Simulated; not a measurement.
# 5-layer 1T-PtS2 (AA) in a perpendicular field, part 2 of 3

Aim: how the 5-layer 1T-PtS2 (AA) screens a field along its normal, and what the field does to its bands. A positive field points along +c.

Plane-wave DFT, PBE-D3(BJ), built-in PAW.

So far. Step 2 (Relaxing the slab): The lattice constant a goes from 3.570 to 3.574 Å.

### Step 3. Single point, field 0, start network

A sawtooth potential applies the field, turning back in the middle of the vacuum. With the dipole correction the typed value is the field outside the slab. The induced dipole is small, so the SCF threshold is tight.

The cell differs from the one that the last finished run ended in (c 75.170 → 39.234 Å).

File input.yaml:

```yaml
crystal:
  lattice:
    - [3.5741457176, 0.0, 0.0]
    - [-1.7870728588, 3.0953009883, 0.0]
    - [0.0, 0.0, 39.2336365198]
  atoms:
    - { symbol: S, position: [0.6666666667, 0.3333333333, 0.2293949987] }
    - { symbol: Pt, position: [0.0, 0.0, 0.2608496185] }
    - { symbol: S, position: [0.3333333333, 0.6666666667, 0.2914779632] }
    - { symbol: S, position: [0.6666666667, 0.3333333333, 0.3497553038] }
    - { symbol: Pt, position: [0.0, 0.0, 0.3806433082] }
    - { symbol: S, position: [0.3333333333, 0.6666666667, 0.411506463] }
    - { symbol: S, position: [0.6666666667, 0.3333333333, 0.4691230424] }
    - { symbol: Pt, position: [0.0, 0.0, 0.5] }
    - { symbol: S, position: [0.3333333333, 0.6666666667, 0.5308769576] }
    - { symbol: S, position: [0.6666666667, 0.3333333333, 0.588493537] }
    - { symbol: Pt, position: [0.0, 0.0, 0.6193566918] }
    - { symbol: S, position: [0.3333333333, 0.6666666667, 0.6502446962] }
    - { symbol: S, position: [0.6666666667, 0.3333333333, 0.7085220368] }
    - { symbol: Pt, position: [0.0, 0.0, 0.7391503815] }
    - { symbol: S, position: [0.3333333333, 0.6666666667, 0.7706050013] }
kpoints:
  mp_grid: { grid: [18, 18, 1] }
  band_path:
    path: [[0, 0, 0], [0.5, 0, 0], [0.33333333, 0.33333333, 0], [0, 0, 0]]
    npoints: 16
hamiltonian:
  xc: pbe
  dispersion: d3bj
scf:
  occupations: { method: fermi_dirac, width: 0.05 }
  convergence: { dr2_threshold: 1.0e-10 }
efield:
  axis: 3
  dipole_correction: true
  ramp_position: 0.97
  ramp_width: 0.06
  amplitude: 0
output:
  dos: { projected: true, e_range: [-6, 5] }
  bader: true
  write_potential: true
  write_density: true
  volumetric_format: npy
  elf: true
```

Run with:

```
> dft run input.yaml --threads 4 --pin off --max-ram 12288MiB --backend cpu --events-out ev --progress --plain --runs-dir out
```

Numbers of over 12 decimals in the logs are rounded to 6 here.

What it wrote:

```text
[...]
Crystal: 15 atoms, lattice volume = 434.044 Å³
Basis set: ecut = 420 eV, 8369 PW (Γ)
Bands: 90, of which v1, the nominal top of the filled ones, is band 75 counted from 1 (74 counted from 0)
Symmetry: 6 space group operations
k-points: 37 of 324 (time reversal used)
[...]
SCF iter   1: F=—  HF=-71646.895459 eV  |F-HF|=—  |Δ(HF+E_count)|=         —  Δρ=2.70e-3  dr2=2.38e-2  ethr=1.77e-3  p=0.000 e·Å  D=3.23e-13 V/Å  ΔV_dip=-0.00 eV  dr2_dipole=3.39e-10  V_vac-E_F(+/−)=5.20/5.20 eV  ⟨swp⟩=8.7  Hψ=15299  notcnv=0  defer=21
efield: sawtooth ramp at fractional position 0.9700 (set: `efield.ramp_position`, or a place that a band, a saddle search or an elastic batch's reference lends), width 0.0600; the density the first Hamiltonian is built on has a dipole p = 0.000 e·Å; the dipole correction subtracts the counter field D = 3.23e-13 V/Å, which shifts the + side's vacuum level by -0.00 eV against the − side's; the planar-averaged density in the ramp window peaks in size at 5.8e-6 e/Å³
[...]
SCF iter   2: F=—  HF=-71646.935063 eV  |F-HF|=—  |Δ(HF+E_count)|=   3.96e-2  Δρ=3.47e-3  dr2=3.13e-1  ethr=1.58e-5  p=-0.000 e·Å  D=-8.16e-5 V/Å  ΔV_dip=0.00 eV  dr2_dipole=2.07e-6  V_vac-E_F(+/−)=4.88/4.88 eV  ⟨swp⟩=3.1  Hψ=8053  notcnv=0  defer=151
[...]
SCF iter  18: F=-71646.902515 eV  HF=-71646.902515 eV  |F-HF|=7.28e-11  |Δ(HF+E_count)|=  1.60e-10  Δρ=9.48e-8  dr2=4.88e-11  ethr=1.00e-12  p=-0.000 e·Å  D=-4.08e-9 V/Å  ΔV_dip=0.00 eV  dr2_dipole=8.72e-14  V_vac-E_F(+/−)=5.11/5.11 eV  ⟨swp⟩=11.3  Hψ=9731  notcnv=0
SCF 1 converged in 18 iterations: F = -71646.902515 eV  dr2 = 4.88e-11
[...]
NSCF: frozen V_eff on 49 k-points
efield: sawtooth ramp at fractional position 0.9700 (kept from the solve that this one continues, or follows in the run), width 0.0600; the density the first Hamiltonian is built on has a dipole p = -0.000 e·Å; the dipole correction subtracts the counter field D = -4.08e-9 V/Å, which shifts the + side's vacuum level by +0.00 eV against the − side's; the planar-averaged density in the ramp window peaks in size at 1.5e-6 e/Å³
[...]
SCF converged after 18 iterations
Free energy (F): -71646.902515 eV
[...]
Internal energy: -71646.900741 eV  (E = F + TS)
E sigma→0 (E₀):  -71646.901628 eV
Entropy (-TS):   -0.001774 eV (-0.118 meV/atom)
Fermi energy:    5.329441 eV
Dipole field:    D = -0.000000 V/Å  (p = -0.000001 e·Å, saw-weighted, corrected)
Work function:   Φ+ = 5.1145 eV   Φ− = 5.1145 eV
Levels:          The Fermi level and band energies are counted from a zero that moves with the ramp; work functions are not
[...]
--- Band table (eV; the first three rows and the last of 37) ---
  k-point 0: bands = [... 71 lower, 3.9783, 4.3386, 4.8127, 5.2310, 6.6483, 6.6483, 6.8825, 6.8825, ... 11 higher]
  k-point 1: bands = [... 71 lower, 4.3040, 4.5690, 4.9079, 5.1853, 6.5225, 6.5757, 6.7058, 6.8220, ... 11 higher]
  k-point 2: bands = [... 71 lower, 4.7050, 4.7669, 4.8857, 5.0826, 6.3188, 6.4088, 6.4751, 6.5834, ... 11 higher]
  k-point 36: bands = [... 71 lower, 3.3497, 3.3497, 3.4810, 3.4810, 5.6398, 5.6398, 5.9485, 5.9485, ... 11 higher]
--- Bader charges: 15 sites ---
  site symbol  charge [e]  shift [e]
     0      S     -0.2455     0.0056
     1     Pt      0.4606     0.0114
     2      S     -0.2161     0.0058
     3      S     -0.2236     0.0056
     4     Pt      0.4475     0.0113
     5      S     -0.2231     0.0056
     6      S     -0.2231     0.0056
     7     Pt      0.4466     0.0112
     8      S     -0.2232     0.0056
     9      S     -0.2231     0.0056
    10     Pt      0.4475     0.0113
    11      S     -0.2236     0.0056
    12      S     -0.2161     0.0058
    13     Pt      0.4606     0.0114
    14      S     -0.2455     0.0056
  estimated error of the sums over rays = 6.2e-4 e
```

Wall time 2.4 min (4 threads of Intel Xeon Platinum 8175M at 2.50GHz (Skylake/Cascade Lake), shared host); peak memory 2.2 GiB; 9.6 min of CPU time.

This step gave:

```yaml
energy_at_zero_smearing: -71646.9016 eV
dipole_along_the_normal: -6.57e-7 e·Å
gap_along_the_path: 0.2967 eV
smallest_direct_gap_along_the_path: 0.9065 eV
ionisation_energy_upper_face: 5.213 eV
electron_affinity_upper_face: 4.916 eV
gap_the_smaller_of_path_and_mesh: 0.2967 eV
```

Running mean over a fixed 2.8 Å (it still follows the layers) of the planar mean; the ramp of the sawtooth is left out. The electron's electrostatic potential energy less the Fermi level by z:

z (Å), electron's electrostatic potential energy less the Fermi level (eV) and a bar from the least value:
```
        4        5.1 ##############################
        5        5.1 ##############################
        6        5.1 ##############################
        7        4.4 #############################
        8        0.5 #####################
        9       -5.8 #########
       10      -10.2 
       11       -8.7 ###
       12       -3.7 #############
       13       -3.3 ##############
       14       -7.9 #####
       15      -10.4 
       16       -7.2 ######
       17       -3.2 ##############
       18       -4.3 ############
       19       -9.4 ##
       20      -10.1 #
       21       -5.4 ##########
       22       -3.0 ##############
       23       -5.8 #########
       24      -10.2 
       25       -9.1 ###
       26       -3.9 #############
       27       -3.1 ##############
       28       -7.5 ######
       29      -10.3 
       30       -7.3 ######
       31       -0.7 ###################
       32        3.7 ###########################
       33        5.0 ##############################
       34        5.1 ##############################
       35        5.1 ##############################
```

The density of states has structure finer than the step of the table below, so its rows give means over 0.25 eV, whole bins alone (the curve runs from -6 to 2.19 eV). Peaks (eV: height): -4.810: 25.4, -4.680: 29.9, -3.440: 29.8, -3.350: 31.2, -1.560: 22.3, 1.090: 25.3, 1.440: 20.5.

The density of states by energy, zero at the Fermi level of the run, which the smearing sets inside the gap; means over each step:

```csv
energy (eV),density of states (states/eV a cell)
-5.75,12.5
-5.50,5.45
-5.25,11.4
-5.00,16.0
-4.75,23.6
-4.50,16.2
-4.25,7.15
-4.00,2.83
-3.75,9.98
-3.50,24.2
-3.25,18.2
-3.00,9.99
-2.75,11.6
-2.50,13.7
-2.25,13.8
-2.00,15.9
-1.75,13.9
-1.50,12.6
-1.25,4.36
-1.00,3.66
-0.75,3.27
-0.50,2.60
-0.25,0.742
0.00,0.0322
0.25,3.06
0.50,6.96
0.75,9.78
1.00,14.3
1.25,11.6
1.50,16.0
1.75,10.9
2.00,6.69
```

Projected DOS per atom over height of the atomic layer and energy from the Fermi level. Layers: S Pt S S Pt S S Pt S S Pt S S Pt S from below.

Ten even steps from '0' (0.01 states/eV) to '9' (3.48 states/eV), each cell a mean:
```
000111111111000
222222212222222
223212212212322
222222222222222
110111111111011
000000000000000
000000000000000
000000000000000
000000000000000
211101101101112
323212212212323
222222222222222
232222232222232
121121121121121
271141141141172
161191191191161
000010010010000
040030030030040
262272272272262
241141141141142
120020020020021
232131121131232
```
Columns: height of the atomic layer (Å) from 9 to 30.2 (not evenly spaced); rows upwards: energy from the Fermi level (eV) from -5.96 to 2.14.

Electronic bands along the path, in eV, zero at the Fermi level of the run, which the smearing sets inside the gap:

```csv
point,band 72,band 73,band 74,band 75,band 76,band 77,band 78,band 79
Γ,-1.35,-0.99,-0.52,-0.10,1.32,1.32,1.55,1.55
halfway,-1.61,-1.35,-0.99,-0.60,0.31,0.52,0.79,0.88
M,-2.72,-2.35,-1.95,-1.63,0.92,0.95,1.20,1.25
halfway,-2.00,-1.79,-1.70,-1.69,0.55,0.68,0.86,1.03
K,-1.98,-1.98,-1.85,-1.85,0.31,0.31,0.62,0.62
halfway,-1.46,-1.28,-1.03,-0.79,0.29,0.52,0.77,0.79
Γ,-1.35,-0.99,-0.52,-0.10,1.32,1.32,1.55,1.55
```

Electrostatic potential energy in the ca plane at fractional y = 0.000, with atoms of Pt within 0.2 Å of it. With pseudopotentials it is smooth inside the atoms' cores, unlike the true potential.

Values in eV, 5 rows by 16 columns, each cell a mean:
```
 10  10  10  10  10  10  10   3 -47 -24   8   9  -8 -53  -8   9
 10  10  10  10  10  10   9   5  -1   2   7   8   4  -2   4   8
 10  10  10  10  10  10   8   3   6   4   5   6   3   6   3   6
 10  10  10  10  10  10   9   5 -11  -2   7   8   2 -13   2   8
 10  10  10  10  10  10  10   1 -56 -31   8   9 -13 -61 -12   9
```
Columns run along c (16.0 Å, from fractional 0.04 to 0.45 of the cell; values clipped at the 3rd and 97th percentile), rows up along a (3.6 Å). Atoms in or near the plane, at fractional coordinates: Pt at (0.26, 0.00), Pt at (0.38, 0.00).

ELF in the ca plane at fractional y = 0.000, with atoms of Pt within 0.2 Å of it. It is the smooth field of the valence electrons, not physical close to the nuclei.

Ten even steps from '0' (0.00) to '9' (0.70), each cell a mean:
```
00000000000000000001358998642000135899864200
00000000000000000012334775432100234577543210
00000000000000001356764334565212566433456521
00000000000000014789985324798413798532479841
00000000000000025899985224898524898522489852
00000000000000013578875334787313687533478731
00000000000000000134544554453101344455445310
00000000000000000001346897432000134689743200
00000000000000000001369999742000136999974200
```
Columns run along c (16.0 Å, from fractional 0.04 to 0.45 of the cell), rows up along a (3.6 Å). Atoms in or near the plane, at fractional coordinates: Pt at (0.26, 0.00), Pt at (0.38, 0.00).

Valence density in the ca plane at fractional y = 0.000, with atoms of Pt within 0.2 Å of it. It is the smooth field of the valence electrons, not physical close to the nuclei.

Values in units of 1e0 e/Å³, 5 rows by 16 columns, each cell a mean:
```
0.0 0.0 0.0 0.0 0.0 0.0 0.0 0.4 5.4 2.4 0.1 0.1 1.0 6.1 1.0 0.1
0.0 0.0 0.0 0.0 0.0 0.0 0.1 0.3 0.6 0.4 0.2 0.1 0.4 0.6 0.4 0.1
0.0 0.0 0.0 0.0 0.0 0.0 0.1 0.3 0.2 0.3 0.2 0.2 0.4 0.2 0.4 0.2
0.0 0.0 0.0 0.0 0.0 0.0 0.1 0.3 1.2 0.7 0.1 0.1 0.4 1.3 0.4 0.1
0.0 0.0 0.0 0.0 0.0 0.0 0.0 0.4 7.2 3.4 0.1 0.1 1.4 8.3 1.4 0.1
```
Columns run along c (16.0 Å, from fractional 0.04 to 0.45 of the cell), rows up along a (3.6 Å). Atoms in or near the plane, at fractional coordinates: Pt at (0.26, 0.00), Pt at (0.38, 0.00).

The gap is 0.30 eV, with the valence edge 5.21 eV and the conduction edge 4.92 eV under the upper vacuum level. Spin-orbit coupling, left out in this run, matters for the bands of elements this heavy.

### Step 4. Single point, field 0.1 V/Å

input.yaml, as its differences from that of step 3:

```diff
@@ -35,8 +35,6 @@
   dipole_correction: true
-  ramp_position: 0.97
-  ramp_width: 0.06
-  amplitude: 0
+  ramp_position: 0.9681
+  ramp_width: 0.0637
+  amplitude: 0.1
 output:
-  dos: { projected: true, e_range: [-6, 5] }
-  bader: true
   write_potential: true
@@ -44,2 +42 @@
   volumetric_format: npy
-  elf: true
```

What it wrote:

```text
[...]
Crystal: 15 atoms, lattice volume = 434.044 Å³
Basis set: ecut = 420 eV, 8369 PW (Γ)
Bands: 90, of which v1, the nominal top of the filled ones, is band 75 counted from 1 (74 counted from 0)
Symmetry: 6 space group operations
k-points: 37 of 324 (time reversal used)
[...]
k-point 0: bands = [... 71 lower, 3.9769, 4.3384, 4.8125, 5.2320, 6.6458, 6.6458, 6.8817, 6.8817, ... 11 higher]
  k-point 1: bands = [... 71 lower, 4.3022, 4.5687, 4.9076, 5.1869, 6.5194, 6.5734, 6.7053, 6.8212, ... 11 higher]
  k-point 2: bands = [... 71 lower, 4.7006, 4.7663, 4.8869, 5.0856, 6.3139, 6.4065, 6.4735, 6.5847, ... 11 higher]
  k-point 36: bands = [... 71 lower, 3.3423, 3.3535, 3.4621, 3.5115, 5.6209, 5.6536, 5.9439, 5.9539, ... 11 higher]
[key lines of the parts left out:]
SCF converged after 22 iterations
Free energy (F): -71646.909312 eV
Fermi energy:    5.328680 eV
Dipole field:    D = 0.056673 V/Å  (p = 0.135939 e·Å, saw-weighted, corrected)
```

The job ended after 92 s (4 threads; peak memory 2.1 GiB).

The dipole is 0.136 e·Å, and the gap 0.293 eV.

### Step 5. Atoms held, field -0.1 V/Å

input.yaml, as its differences from that of step 4:

```diff
@@ -37,3 +37,3 @@
   ramp_width: 0.0637
-  amplitude: 0.1
+  amplitude: -0.1
 output:
```

What it wrote:

```text
[...]
Crystal: 15 atoms, lattice volume = 434.044 Å³
Basis set: ecut = 420 eV, 8369 PW (Γ)
Bands: 90, of which v1, the nominal top of the filled ones, is band 75 counted from 1 (74 counted from 0)
Symmetry: 6 space group operations
k-points: 37 of 324 (time reversal used)
[...]
k-point 0: bands = [... 71 lower, 3.9768, 4.3382, 4.8123, 5.2318, 6.6456, 6.6456, 6.8816, 6.8816, ... 11 higher]
  k-point 1: bands = [... 71 lower, 4.3021, 4.5685, 4.9074, 5.1867, 6.5193, 6.5732, 6.7052, 6.8210, ... 11 higher]
  k-point 2: bands = [... 71 lower, 4.7004, 4.7662, 4.8867, 5.0854, 6.3137, 6.4064, 6.4733, 6.5846, ... 11 higher]
  k-point 36: bands = [... 71 lower, 3.3421, 3.3533, 3.4619, 3.5113, 5.6207, 5.6534, 5.9437, 5.9537, ... 11 higher]
[key lines of the parts left out:]
SCF converged after 22 iterations
Free energy (F): -71646.909312 eV
Fermi energy:    5.328510 eV
Dipole field:    D = -0.056672 V/Å  (p = -0.135938 e·Å, saw-weighted, corrected)
```

It took 92 s on 4 threads; peak memory 2.1 GiB.

The dipole is -0.136 e·Å, and the gap 0.293 eV.

### Step 6. Single point, field 0.2 V/Å

input.yaml, as its differences from that of step 5:

```diff
@@ -37,3 +37,3 @@
   ramp_width: 0.0637
-  amplitude: -0.1
+  amplitude: 0.2
 output:
```

What it wrote:

```text
[...]
Crystal: 15 atoms, lattice volume = 434.044 Å³
Basis set: ecut = 420 eV, 8369 PW (Γ)
Bands: 90, of which v1, the nominal top of the filled ones, is band 75 counted from 1 (74 counted from 0)
Symmetry: 6 space group operations
k-points: 37 of 324 (time reversal used)
[...]
k-point 0: bands = [... 71 lower, 3.9727, 4.3375, 4.8119, 5.2347, 6.6385, 6.6385, 6.8791, 6.8791, ... 11 higher]
  k-point 1: bands = [... 71 lower, 4.2969, 4.5677, 4.9065, 5.1912, 6.5105, 6.5663, 6.7038, 6.8186, ... 11 higher]
  k-point 2: bands = [... 71 lower, 4.6884, 4.7642, 4.8900, 5.0939, 6.2999, 6.3998, 6.4683, 6.5878, ... 11 higher]
  k-point 36: bands = [... 71 lower, 3.3362, 3.3479, 3.4607, 3.5474, 5.5976, 5.6616, 5.9394, 5.9598, ... 11 higher]
[key lines of the parts left out:]
SCF converged after 20 iterations
Free energy (F): -71646.929707 eV
Fermi energy:    5.326308 eV
Dipole field:    D = 0.113390 V/Å  (p = 0.271985 e·Å, saw-weighted, corrected)
```

It took 90 s on 4 threads; peak memory 2.1 GiB; 5.9 min of CPU time.

The dipole is 0.272 e·Å, and the gap 0.281 eV.

### Step 7. Single point, field -0.2 V/Å

input.yaml, as its differences from that of step 6:

```diff
@@ -37,3 +37,3 @@
   ramp_width: 0.0637
-  amplitude: 0.2
+  amplitude: -0.2
 output:
```

What it wrote:

```text
[...]
Crystal: 15 atoms, lattice volume = 434.044 Å³
Basis set: ecut = 420 eV, 8369 PW (Γ)
Bands: 90, of which v1, the nominal top of the filled ones, is band 75 counted from 1 (74 counted from 0)
Symmetry: 6 space group operations
k-points: 37 of 324 (time reversal used)
[...]
k-point 0: bands = [... 71 lower, 3.9724, 4.3372, 4.8115, 5.2344, 6.6382, 6.6382, 6.8788, 6.8788, ... 11 higher]
  k-point 1: bands = [... 71 lower, 4.2965, 4.5674, 4.9062, 5.1909, 6.5101, 6.5659, 6.7034, 6.8183, ... 11 higher]
  k-point 2: bands = [... 71 lower, 4.6880, 4.7638, 4.8897, 5.0936, 6.2995, 6.3994, 6.4680, 6.5875, ... 11 higher]
  k-point 36: bands = [... 71 lower, 3.3358, 3.3475, 3.4603, 3.5471, 5.5973, 5.6612, 5.9391, 5.9595, ... 11 higher]
[key lines of the parts left out:]
SCF converged after 21 iterations
Free energy (F): -71646.929707 eV
Fermi energy:    5.325968 eV
Dipole field:    D = -0.113391 V/Å  (p = -0.271988 e·Å, saw-weighted, corrected)
```

Elapsed: 91 s, on 4 threads; peak memory 2.2 GiB; 6 min of CPU time.

The dipole is -0.272 e·Å, and the gap 0.281 eV.

### Step 8. Atoms held, field 0.35 V/Å

input.yaml, as its differences from that of step 7:

```diff
@@ -35,6 +35,8 @@
   dipole_correction: true
-  ramp_position: 0.9681
-  ramp_width: 0.0637
-  amplitude: -0.2
+  ramp_position: 0.9532
+  ramp_width: 0.0936
+  amplitude: 0.35
 output:
+  dos: { projected: true, e_range: [-6, 5] }
+  bader: true
   write_potential: true
@@ -42 +44,2 @@
   volumetric_format: npy
+  elf: true
```

What it wrote:

```text
[...]
Crystal: 15 atoms, lattice volume = 434.044 Å³
Basis set: ecut = 420 eV, 8369 PW (Γ)
Bands: 90, of which v1, the nominal top of the filled ones, is band 75 counted from 1 (74 counted from 0)
Symmetry: 6 space group operations
k-points: 37 of 324 (time reversal used)
[...]
1     Pt      0.4600     0.0114
     2      S     -0.2100     0.0058
     3      S     -0.2295     0.0056
     4     Pt      0.4473     0.0112
     5      S     -0.2177     0.0056
     6      S     -0.2283     0.0056
     7     Pt      0.4464     0.0112
[...]
11      S     -0.2174     0.0056
    12      S     -0.2223     0.0058
    13     Pt      0.4611     0.0114
    14      S     -0.2235     0.0056
  estimated error of the sums over rays = 6.4e-4 e
[key lines of the parts left out:]
SCF converged after 19 iterations
Free energy (F): -71646.985837 eV
Fermi energy:    5.319895 eV
Dipole field:    D = 0.198664 V/Å  (p = 0.476530 e·Å, saw-weighted, corrected)
```

The job ended after 2.3 min (4 threads; peak memory 2.2 GiB).

The dipole is 0.477 e·Å, and the gap 0.254 eV.

(Continued in part 3 of 3.)

[Logs are printed without paths, hosts, clocks, repeated set-up lines and the standing remarks that a program may print on its own settings, such as how far it seeks lower states.]

[Hosts, paths, dates, database ids (printed as entryN), source tags and the programs' standing remarks are cut or masked in the printed files.]

[Maps of the electrostatic potential energy from the program leave out the sawtooth potential of an applied field or a dipole correction, so their vacuum need not be flat; planar profiles and work functions include it.]

[The density of states shown here was stored with 400 of the rows of the run's finer table, so its peaks can read low, often by over a quarter, or be missed, and its means over a window can be off by a tenth or more.]
